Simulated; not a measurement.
# ZrPbO3 (model cell, started as cubic perovskite with Zr in the octahedra): a soft mode frozen in

Aim: this structure of ZrPbO3 (model cell, started as cubic perovskite with Zr in the octahedra) is to be tested for unstable modes, and one is followed downhill.

Program: an electronic-structure code. Level of theory: DFT PBEsol, scalar-relativistic, plane waves, PAW; PAW set soft_1. Results are calculated unless marked as measured.

## Step 1: The starting structure

The structure is cubic, space group Pm-3m (No. 221). Conventional cell: a = 4.141 Å, b = 4.141 Å, c = 4.141 Å, α = 90.00°, β = 90.00°, γ = 90.00°. Nearest to Pb lie 12 O at 2.93 Å. Zr has 6 O at 2.07 Å nearest. Nearest to O lie 2 Zr at 2.07 Å. Farther neighbours and most contacts between anions are not listed.

## Step 2: The dispersion

The cell comes from relaxations at this level that are not shown. Stability and thermal properties need the whole zone. Linear response on a 2×2×2 q mesh gives force constants as far as a supercell of that size would, and the tensors from the zone-centre run are typed in so that the long-range dipole term is interpolated apart.

File input.yaml:

```yaml
crystal:
  lattice:
    - [4.1411122054, 0.0, 0.0]
    - [0.0, 4.1411122054, 0.0]
    - [0.0, 0.0, 4.1411122054]
  atoms:
    - { symbol: Pb, position: [0.0, 0.0, 0.0] }
    - { symbol: Zr, position: [0.5, 0.5, 0.5] }
    - { symbol: O, position: [0.5, 0.5, 0.0] }
    - { symbol: O, position: [0.5, 0.0, 0.5] }
    - { symbol: O, position: [0.0, 0.5, 0.5] }
kpoints:
  mp_grid: { grid: [12, 12, 12] }
hamiltonian:
  xc: pbesol
  pseudopotentials: { kind: paw, paw: { folder: soft_1 }, xc_functional: pbe }
scf:
  occupations: { method: fixed }
output:
  eigenvalues: true
phonons:
  method: dfpt
  qmesh: [2, 2, 2]
  temperatures: { t_max: 1000, t_step: 50 }
  qpath:
    path:
      - [[0.0, 0.0, 0.0], [0.0, 0.5, 0.0], [0.5, 0.5, 0.0], [0.0, 0.0, 0.0], [0.5, 0.5, 0.5], [0.0, 0.5, 0.0]]
      - [[0.5, 0.5, 0.5], [0.5, 0.5, 0.0]]
    npoints: 10
  non_analytic_term:
    high_frequency_dielectric_tensor: [[6.951, 0.0, 0.0], [0.0, 6.951, 0.0], [0.0, 0.0, 6.951]]
    born_effective_charges:
      - { species: Pb, tensor: [[3.9139, 0.0, 0.0], [0.0, 3.9139, 0.0], [0.0, 0.0, 3.9139]] }
      - { species: Zr, tensor: [[5.9277, 0.0, 0.0], [0.0, 5.9277, 0.0], [0.0, 0.0, 5.9277]] }
      - { species: O, tensor: [[-2.4705, 0.0, 0.0], [0.0, -2.4705, 0.0], [0.0, 0.0, -4.9006]] }
      - { species: O, tensor: [[-2.4705, 0.0, 0.0], [0.0, -4.9006, 0.0], [0.0, 0.0, -2.4705]] }
      - { species: O, tensor: [[-4.9006, 0.0, 0.0], [0.0, -2.4705, 0.0], [0.0, 0.0, -2.4705]] }
    source: "zone-centre run at this cell"
```

Launch:

```bash
> dft run input.yaml --threads 8 --pin off --max-ram 16384MiB --backend cpu --events-out ev --progress --plain --runs-dir out
```

Numbers of over 12 decimals in the logs are rounded to 6 here.

Output:

```text
Engine: dft, aarch64-unknown-linux-gnu
Pseudopotentials: kind: paw
Pseudopotential: Pb, paw, valence charge 14, recommended cutoff 420 eV (normal), soft_1/Pb.paw
Pseudopotential: Zr, paw, valence charge 12, recommended cutoff 420 eV (normal), soft_1/Zr.paw
Pseudopotential: O, paw, valence charge 6, recommended cutoff 420 eV (normal), soft_1/O.paw
Functional definition: PBEsol
  exchange = pbesol_x
  correlation = pbesol_c
Crystal: 5 atoms, lattice volume = 71.015 Å³
Basis set: ecut = 420 eV, 1357 PW (Γ), exchange–correlation on 60×60×60 points (8 copies of the dense FFT grid, shifted against one another)
Bands: 27, of which v1, the nominal top of the filled ones, is band 22 counted from 1 (21 counted from 0)
Symmetry: 48 space group operations
k-points: 84 of 1728
Non-local potential: Pb, projectors of the file, l = 0: 2, l = 1: 2, l = 2: 2, l = 3: 1
Non-local potential: Zr, projectors of the file, l = 0: 3, l = 1: 2, l = 2: 2, l = 3: 1
Non-local potential: O, projectors of the file, l = 0: 2, l = 1: 2, l = 2: 1
PAW form: soft (Blöchl's): semilocal exchange-correlation on the pseudo side does not see the compensation charge
PAW frozen core: Pb, regenerated for the run's functional, and the local potential with it (the file was generated under x = pbe(κ = 0.804, μ = 0.219515), c = pbe(β = 0.066725))
PAW frozen core: Zr, regenerated for the run's functional, and the local potential with it (the file was generated under x = pbe(κ = 0.804, μ = 0.219515), c = pbe(β = 0.066725))
PAW frozen core: O, regenerated for the run's functional, and the local potential with it (the file was generated under x = pbe(κ = 0.804, μ = 0.219515), c = pbe(β = 0.066725))
PAW one-centre angular grid: Pb, 590 points (default); XC on 64 Gauss nodes
PAW one-centre angular grid: Zr, 590 points (default); XC on 64 Gauss nodes
PAW one-centre angular grid: O, 110 points (default); XC on 64 Gauss nodes
Initial density: superposition of atomic densities (chi_scale 0.1, normalization cell, long waves kept (reshape's long-wave potential 0.00 eV rms))
Initial wavefunctions: pseudopotential atomic-orbital guess
Functional: x = pbesol(κ = 0.804, μ = 0.123457), c = pbesol(β = 0.046)
SCF iter   1: F=—  HF=-17574.414786 eV  |F-HF|=—  |Δ(HF+E_count)|=         —  Δρ=5.49e-2  dr2=3.89e0  ethr=3.10e-3  ⟨swp⟩=4.5  Hψ=8861  notcnv=0  defer=202
preconditioner: auto → Resta (q_TF=auto, 2.519 Å⁻¹)  ε∞=4.4  [insulator: Δε(μ)=2.444 eV  Ē_g=15.576 eV  n_scr=18 (ndim 8)  ℏωp=28.6 eV  f_vac=0.000  ε∞_Penn≈4.4]
SCF iter   2: F=—  HF=-17573.481029 eV  |F-HF|=—  |Δ(HF+E_count)|=   9.34e-1  Δρ=3.20e-2  dr2=1.16e0  ethr=3.10e-3  ⟨swp⟩=3.0  Hψ=4295  notcnv=0  defer=179
SCF iter   3: F=—  HF=-17573.111520 eV  |F-HF|=—  |Δ(HF+E_count)|=   3.70e-1  Δρ=1.50e-2  dr2=1.77e-1  ethr=2.64e-3  ⟨swp⟩=3.2  Hψ=4337  notcnv=0  defer=197
SCF iter   4: F=—  HF=-17573.072233 eV  |F-HF|=—  |Δ(HF+E_count)|=   3.93e-2  Δρ=4.62e-3  dr2=8.97e-3  ethr=4.03e-4  ⟨swp⟩=2.8  Hψ=3841  notcnv=0  defer=238
SCF iter   5: F=—  HF=-17573.071598 eV  |F-HF|=—  |Δ(HF+E_count)|=   6.35e-4  Δρ=7.39e-4  dr2=3.99e-4  ethr=2.04e-5  ⟨swp⟩=2.0  Hψ=3450  notcnv=0  defer=242
SCF iter   6: F=—  HF=-17573.071728 eV  |F-HF|=—  |Δ(HF+E_count)|=   1.30e-4  Δρ=1.66e-4  dr2=1.93e-5  ethr=9.07e-7  ⟨swp⟩=3.3  Hψ=4263  notcnv=0  defer=240
SCF iter   7: F=—  HF=-17573.071729 eV  |F-HF|=—  |Δ(HF+E_count)|=   8.21e-7  Δρ=4.06e-5  dr2=1.28e-6  ethr=4.38e-8  ⟨swp⟩=2.1  Hψ=3137  notcnv=0  defer=197
SCF iter   8: F=—  HF=-17573.071731 eV  |F-HF|=—  |Δ(HF+E_count)|=   2.46e-6  Δρ=5.46e-6  dr2=2.31e-8  ethr=2.92e-9  ⟨swp⟩=2.0  Hψ=3018  notcnv=0  defer=95
SCF iter   9: F=—  HF=-17573.071731 eV  |F-HF|=—  |Δ(HF+E_count)|=   1.41e-8  Δρ=1.28e-6  dr2=1.19e-9  ethr=5.24e-11  ⟨swp⟩=2.1  Hψ=3459  notcnv=0  defer=95
SCF iter  10: F=—  HF=-17573.071731 eV  |F-HF|=—  |Δ(HF+E_count)|=  4.47e-10  Δρ=1.38e-7  dr2=1.11e-11  ethr=2.70e-12  ⟨swp⟩=2.0  Hψ=3257  notcnv=0  defer=95
SCF iter  11: F=-17573.071731 eV  HF=-17573.071731 eV  |F-HF|=3.64e-12  |Δ(HF+E_count)|=  7.28e-12  Δρ=2.18e-8  dr2=1.84e-13  ethr=1.00e-12  ⟨swp⟩=11.3  Hψ=12652  notcnv=0
SCF 1 converged in 11 iterations: F = -17573.071731 eV  dr2 = 1.84e-13
  greatest PAW one-centre occupation: 0.997 electrons in one spin orbital (limit 2), on the Zr atom at site 1 (counted from 0), in its partial waves of l = 0
NSCF: frozen V_eff on 84 k-points
NSCF: frozen V_eff on 343 k-points
DFPT response loops at q = (0, 0, 0) (fractional): preconditioner auto → none (the input reference at scf.mixing.eps_inf says where Resta's filter doesn't serve); β = 0.50; Broyden in place of MSR1
NSCF: frozen V_eff on 686 k-points
DFPT response loops at q = (0, 0, -0.5) (fractional): preconditioner auto → Resta (q_TF=auto, 2.519 Å⁻¹)  ε∞=5.1 (no band partly filled); β = 1.00, the filter's whole step (`scf.mixing.beta` (0.50) is not read by the response loops at its default; to damp them type it under 1.00, their step now; it binds the ground state too); Broyden in place of MSR1
NSCF: frozen V_eff on 686 k-points
DFPT response loops at q = (0, -0.5, -0.5) (fractional): mixed as the last ones told, above
NSCF: frozen V_eff on 686 k-points
DFPT response loops at q = (-0.5, -0.5, -0.5) (fractional): mixed as the last ones told, above
SCF converged after 11 iterations
Free energy (F): -17573.071731 eV
Harris-Foulkes:  -17573.071731 eV  (|F-HF|=3.64e-12)
Internal energy: -17573.071731 eV  (E = F + TS)
E sigma→0 (E₀):  -17573.071731 eV
Fermi energy:    9.665048 eV
--- Per-component energies (eV) ---
  E_band       = -118.107792
  E_kinetic    = 1111.897534
  E_local      = -2420.874851  (includes V_loc(G=0)·N_el)
  E_nonlocal   = 538.296815
  E_hartree    = 867.556448
  E_xc         = -572.604970
  E_vxc        = -595.721781  (∫ρ·V_xc dr)
  E_paw        = -13617.972314  (= ΣΔE_a)
  E_vpaw       = -486.820727  (= ΣTr[D̂ρ^β])
  E_aug_tail   = 0.002322  (compensation charges beyond the density's cutoff)
  E_ewald      = -3479.706471
  E_core_change = 0.333755  (= ΣΔE_core)
  E_smearing   = -0.000000  (= −TS)
  E_closure    = 0.000000  (closes the sum)
  Σ components = -17573.071731   (vs F -17573.071731, Δ=0.00e0)
--- Band table (eV; the first three rows and the last of 84) ---
  k-point 0: bands = [... 18 lower, 8.6315, 9.2831, 9.2831, 9.2831, 13.3660, 13.3660, 13.3660, 16.1539, ... 1 higher]
  k-point 1: bands = [... 18 lower, 8.6141, 9.0764, 9.2672, 9.2672, 13.3690, 13.5115, 13.5115, 15.7179, ... 1 higher]
  k-point 2: bands = [... 18 lower, 8.5667, 8.6743, 9.2416, 9.2416, 13.3772, 13.8871, 13.8871, 14.8380, ... 1 higher]
  k-point 83: bands = [... 18 lower, 6.1212, 9.6395, 9.6395, 9.6395, 15.3551, 15.3551, 15.3551, 16.9524, ... 1 higher]
--- Phonons (Γ-DFPT): 4 representative perturbations + reference (Σ response iterations 13) ---
  ASR residual: 6.103e-5 → 0.000e0 eV/Å²; symmetrization residual: 2.808e-6 eV/Å²
  ASR residual per site (eV/Å²): 1.45e-6 6.10e-5 1.78e-5 1.78e-5 1.78e-5
  Γ frequencies (cm⁻¹): -134.27 -134.27 -134.27 0.00 0.00 0.00 70.40 70.40 70.40 153.94 153.94 153.94 548.92 548.92 548.92
--- Phonons (arbitrary-q DFPT): 4 irreducible q on the 2×2×2 mesh ---
  q = [0.0000, 0.0000, 0.0000] (star 1, of the zone-centre solve; hermiticity 3.60e-7, symmetrization 1.33e-12): -134.27 -134.27 -134.27 0.00 0.00 0.00 70.40 70.40 70.40 153.94 153.94 153.94 548.92 548.92 548.92
  q = [0.0000, 0.0000, -0.5000] (star 3, 9 solved perturbations in 2646 linear systems a pass and spin channel, the states on 343 of 1728 k-point pairs; hermiticity 1.98e-7, symmetrization 1.38e-13): -54.79 -54.79 53.57 53.57 90.47 129.55 139.42 139.42 194.84 194.84 206.18 379.12 543.69 543.69 748.35
  q = [0.0000, -0.5000, -0.5000] (star 3, 9 solved perturbations in 2646 linear systems a pass and spin channel, the states on 343 of 1728 k-point pairs; hermiticity 1.69e-7, symmetrization 3.07e-14): -176.81 -89.62 -89.62 -15.83 117.08 142.43 142.43 212.01 212.01 308.38 308.38 352.23 537.17 601.83 803.56
  q = [-0.5000, -0.5000, -0.5000] (star 1, 4 solved perturbations in 931 linear systems a pass and spin channel, the states on 343 of 1728 k-point pairs; hermiticity 1.39e-7, symmetrization 7.26e-13): -182.42 -182.42 -182.42 -52.05 -52.05 -52.05 294.98 294.98 294.98 297.36 297.36 297.36 591.70 591.70 834.01
  sum rule: each row above includes the acoustic sum rule's correction from the zone centre's row sums; it moved no ω² by more than (0.55 cm⁻¹)²
  mesh force constants: q→R imaginary residual 1.23e-17; ASR residual 6.103e-5 → 0.000e0 eV/Å²; symmetrization residual 1.599e-14 eV/Å²
  interpolated dispersion: 63 rows × 15 modes
  density of states and harmonic sums: on the 16×16×16 q-mesh, interpolated from the force constants of a 2×2×2 supercell (with the dipole–dipole term of supplied tensors)
  largest difference from the sums on the solved wave vectors: F 1.69e-2 eV, S 2.55e-5 and C_V 6.27e-6 eV/K
  zero-point energy: 0.215768 eV/cell   skipped modes (ω ≤ 0): 616, of them read as no rigid motion or as one in doubt: 613 (3.728e0 modes/cell left out, lowest -182.42 cm⁻¹)   left out of the sums: 2.49e-1 of the cell's modes: C_V's classical limit lies that fraction below 3 k_B per atom; for a crystal, a wire or a layer, F and S can be off by more, and a phonons.interpolated_qmesh denser along its periods is the remedy for the sampling
```

The job ended after 2.7 min (8 threads of Arm Neoverse V2, shared host; peak memory 1.8 GiB).

In the SCF lines HF is the Harris–Foulkes energy and dr2 the Hartree energy of the density residual, in eV; the loop may stop once dr2 is under the threshold and the program's other checks hold. Hψ counts applications of the Hamiltonian.

This step gave:

```yaml
gap_on_the_k_mesh: 2.340 eV
volume_per_atom: 14.20 Å³
sum_rule_residual_before_enforcement: 6.10e-5 eV/Å²
lowest_frequency_on_the_path: -182.4 cm⁻¹
point_group: m-3m
highest_frequency_on_the_path_or_at_a_solved_wavevector: 834.0 cm⁻¹
highest_optical_mode_at_the_zone_centre_no_lo_to_term: 548.9 cm⁻¹
lowest_optical_zone_centre_mode: -134.3 cm⁻¹
lowest_mode_on_the_q_mesh_acoustic_modes_at_gamma_apart: -182.4 cm⁻¹
```

Frequencies (cm⁻¹) solved at each irreducible wavevector; negative means imaginary. Frequencies by wavevector, by row:

```
q in reciprocal lattice units  star  mode 1  mode 2  mode 3  mode 4  mode 13  mode 14  mode 15
                        0 0 0     1  -134.3  -134.3  -134.3       0    548.9    548.9    548.9
                     0 0 -0.5     3   -54.8   -54.8    53.6    53.6    543.7    543.7    748.4
                  0 -0.5 -0.5     3  -176.8   -89.6   -89.6   -15.8    537.2    601.8    803.6
               -0.5 -0.5 -0.5     1  -182.4  -182.4  -182.4     -52    591.7    591.7      834
```

Interpolated from a 2×2×2 q mesh, rough between the solved points, with the LO-TO term (at Γ the limit along the path; where Γ stands inside the path, tables give the limit on arrival). The phonon branches at the labelled points (cm⁻¹):

| point | branch 1 | branch 2 | branch 3 | branch 4 | branch 12 | branch 13 | branch 14 | branch 15 |
| --- | --- | --- | --- | --- | --- | --- | --- | --- |
| Γ | -134 | -134 | 0 | 0 | 323 | 549 | 549 | 684 |
| halfway | -97 | -97 | 39 | 39 | 349 | 547 | 547 | 715 |
| X | -55 | -55 | 54 | 54 | 379 | 544 | 544 | 748 |
| halfway | -124 | -63 | -59 | -39 | 368 | 541 | 580 | 771 |
| M | -177 | -90 | -90 | -16 | 352 | 537 | 602 | 804 |
| halfway | -118 | -65 | -48 | 10 | 352 | 544 | 572 | 736 |
| Γ | -134 | -134 | 0 | 0 | 323 | 549 | 549 | 684 |
| halfway | -107 | -107 | -84 | -5 | 346 | 571 | 571 | 756 |
| R | -182 | -182 | -182 | -52 | 297 | 592 | 592 | 834 |
| halfway | -127 | -119 | -77 | -45 | 353 | 570 | 582 | 788 |
| X | -55 | -55 | 54 | 54 | 379 | 544 | 544 | 748 |
| jump to R | -182 | -182 | -182 | -52 | 297 | 592 | 592 | 834 |
| halfway | -180 | -126 | -126 | -36 | 325 | 571 | 597 | 814 |
| M | -177 | -90 | -90 | -16 | 352 | 537 | 602 | 804 |

Symmetry leaves 4 wavevectors to solve. The lowest mode among them, the acoustic zeros apart, lies at q = (-0.5, -0.5, -0.5) and is imaginary, 182.4i cm⁻¹, so the energy falls along it.

## Step 3: The mode frozen in, largest atomic shift 0 Å

The mode followed lies at q = (-0.5, -0.5, -0.5) with frequency 182.4i cm⁻¹ and is 3-fold degenerate, the softest among the wavevectors solved. At small amplitude the distorted cell has space group no. 140 by a symmetry search on the positions. The undistorted cell that holds it gives the zero of energy on the same k mesh.

System of this step: ZrPbO3 (model cell, started as cubic perovskite with Zr in the octahedra). Symmetry: Pm-3m, No. 221, cubic system. Conventional cell: a = 4.141 Å, b = 4.141 Å, c = 4.141 Å, α = 90.00°, β = 90.00°, γ = 90.00°. Nearest to Pb lie 12 O at 2.93 Å. Nearest to Zr lie 6 O at 2.07 Å. Nearest to O lie 2 Zr at 2.07 Å. Farther neighbours and most contacts between anions are not listed.

File input.yaml:

```yaml
crystal:
  lattice:
    - [4.1411122054, 4.1411122054, 0.0]
    - [4.1411122054, 0.0, 4.1411122054]
    - [4.1411122054, 0.0, -4.1411122054]
  atoms:
    - { symbol: Pb, position: [0.0, 0.0, 0.0] }
    - { symbol: Pb, position: [0.0, 0.5, 0.5] }
    - { symbol: Zr, position: [0.5, 0.25, 0.75] }
    - { symbol: Zr, position: [0.5, 0.75, 0.25] }
    - { symbol: O, position: [0.5, 0.0, 0.0] }
    - { symbol: O, position: [0.5, 0.5, 0.5] }
    - { symbol: O, position: [0.0, 0.5, 0.0] }
    - { symbol: O, position: [0.0, 0.0, 0.5] }
    - { symbol: O, position: [0.5, 0.0, 0.5] }
    - { symbol: O, position: [0.5, 0.5, 0.0] }
kpoints:
  mp_grid: { grid: [8, 8, 8] }
hamiltonian:
  xc: pbesol
  pseudopotentials: { kind: paw, paw: { folder: soft_1 }, xc_functional: pbe }
scf:
  occupations: { method: gaussian, width: 0.02 }
output:
  forces: true
  stress: true
  eigenvalues: true
```

Output:

```text
[...]
Crystal: 10 atoms, lattice volume = 142.030 Å³
Basis set: ecut = 420 eV, 2733 PW (Γ), exchange–correlation on 80×80×80 points (8 copies of the dense FFT grid, shifted against one another)
Bands: 54, of which v1, the nominal top of the filled ones, is band 44 counted from 1 (43 counted from 0)
Symmetry: 96 space group operations
[...]
k-points: 29 of 512
[...]
k-point 0: bands = [... 40 lower, 9.2831, 9.6396, 9.6396, 9.6396, 13.3660, 13.3660, 13.3660, 15.3551, ... 4 higher]
  k-point 1: bands = [... 40 lower, 9.1813, 9.5784, 9.5784, 9.5967, 13.5039, 13.5422, 13.5422, 14.8993, ... 4 higher]
  k-point 2: bands = [... 40 lower, 8.9321, 9.4031, 9.4031, 9.4768, 13.7343, 13.9405, 13.9990, 13.9990, ... 4 higher]
  k-point 28: bands = [... 40 lower, 9.0149, 9.0149, 9.2543, 9.2543, 13.1180, 13.1180, 14.4412, 14.4412, ... 4 higher]
[key lines of the parts left out:]
SCF converged after 7 iterations
Free energy (F): -35146.143313 eV
Fermi energy:    10.834880 eV
P = ⅓ Tr σ = 0.0027 GPa (0.027 kbar)
```

Elapsed: 1.6 s, on 8 threads; peak memory 0.72 GiB.

Numbers from this step:

```yaml
pressure: 0.002734 GPa
energy_from_the_undistorted_cell: 0 meV/atom
```

At this level the gap is 2.34 eV on the k-mesh of the self-consistent run, which can miss the band edges.

## Step 4: The mode frozen in, largest atomic shift 0.45 Å

The atoms are moved along the unstable eigenvector, the largest shift by 0.45 Å, with the cell fixed.

input.yaml, the sections that differ from step 3:

```yaml
crystal:
  lattice:
    - [4.1411122054, 4.1411122054, 0.0]
    - [4.1411122054, 0.0, 4.1411122054]
    - [4.1411122054, 0.0, -4.1411122054]
  atoms:
    - { symbol: Pb, position: [0.0, 0.0, 0.0] }
    - { symbol: Pb, position: [0.0, 0.5, 0.5] }
    - { symbol: Zr, position: [0.5, 0.25, 0.75] }
    - { symbol: Zr, position: [0.5, 0.75, 0.25] }
    - { symbol: O, position: [0.5, 0.0543332295, 0.0543332295] }
    - { symbol: O, position: [0.5, 0.4456667705, 0.4456667705] }
    - { symbol: O, position: [0.0, 0.5, 0.0] }
    - { symbol: O, position: [0.0, 0.0, 0.5] }
    - { symbol: O, position: [0.5, -0.0543332295, 0.5543332295] }
    - { symbol: O, position: [0.5, 0.5543332295, -0.0543332295] }
# kpoints, hamiltonian, scf, output: as in step 3
```

Output:

```text
[...]
Crystal: 10 atoms, lattice volume = 142.030 Å³
Basis set: ecut = 420 eV, 2733 PW (Γ), exchange–correlation on 80×80×80 points (8 copies of the dense FFT grid, shifted against one another)
Bands: 54, of which v1, the nominal top of the filled ones, is band 44 counted from 1 (43 counted from 0)
Symmetry: 16 space group operations
[...]
k-points: 59 of 512
[...]
k-point 0: bands = [... 40 lower, 9.2100, 9.2994, 9.3937, 9.3937, 13.1920, 13.1920, 13.4524, 15.4550, ... 4 higher]
  k-point 1: bands = [... 40 lower, 9.1269, 9.3536, 9.3816, 9.4222, 13.3296, 13.3374, 13.5769, 15.1859, ... 4 higher]
  k-point 2: bands = [... 40 lower, 9.0505, 9.2488, 9.2716, 9.4798, 13.5912, 13.6642, 13.8773, 14.4545, ... 4 higher]
  k-point 58: bands = [... 40 lower, 8.7174, 9.1361, 9.1361, 10.0799, 13.4674, 13.5165, 14.1252, 14.1252, ... 4 higher]
[key lines of the parts left out:]
SCF converged after 8 iterations
Free energy (F): -35146.468337 eV
Fermi energy:    11.096872 eV
P = ⅓ Tr σ = -2.6425 GPa (-26.425 kbar)
```

Elapsed: 3.1 s, on 8 threads; peak memory 0.83 GiB; 23 s of CPU time.

This step gave:

```yaml
pressure: -2.643 GPa
gap_on_the_k_mesh: 2.034 eV
energy_from_the_undistorted_cell: -32.50 meV/atom
```

The energy, extrapolated to zero smearing, is -32.50 meV/atom against the undistorted cell.

The run ends at a pressure of -2.64 GPa, with forces up to 0.073 eV/Å.

## Step 5: Energy along the mode, all amplitudes (two of the runs are shown above)

An imaginary frequency means negative curvature, so the energy should fall and then rise again as anharmonic terms take over.

This step gave:

| Property | Result |
| --- | --- |
| depth at the lowest point sampled | 32.50 meV/atom |
| largest atomic shift at that point | 0.45 Å |

Table of energy from the parent by largest atomic shift:

| largest atomic shift (Å) | energy from the parent (meV/atom) |
| --- | --- |
| 0.000 | 0 |
| 0.040 | -0.623 |
| 0.080 | -2.45 |
| 0.140 | -7.14 |
| 0.220 | -15.8 |
| 0.320 | -27.0 |
| 0.450 | -32.5 |
| 0.600 | -8.41 |

Displacement at unit largest shift by atom:

```csv
atom,x (Å),y (Å),z (Å),size
Pb1,0.00,0.00,0.00,0.00
Pb2,0.00,0.00,0.00,0.00
Zr3,0.00,0.00,0.00,0.00
Zr4,0.00,0.00,0.00,0.00
O5,1.00,0.00,0.00,1.00
O6,-1.00,0.00,0.00,1.00
O7,0.00,0.00,0.00,0.00
O8,0.00,0.00,0.00,0.00
O9,0.00,0.00,-1.00,1.00
O10,0.00,0.00,1.00,1.00
```

The lowest of the steps tried is at 0.45 Å, 32.5 meV/atom below the parent; the bottom of the well need not coincide with a step.

(Part 1 of 3 ends here.)

[Logs are printed without paths, hosts, clocks, repeated set-up lines and the standing remarks that a program may print on its own settings, such as how far it seeks lower states.]

[Hosts, paths, dates, database ids (printed as entryN), source tags and the programs' standing remarks are cut or masked in the printed files.]
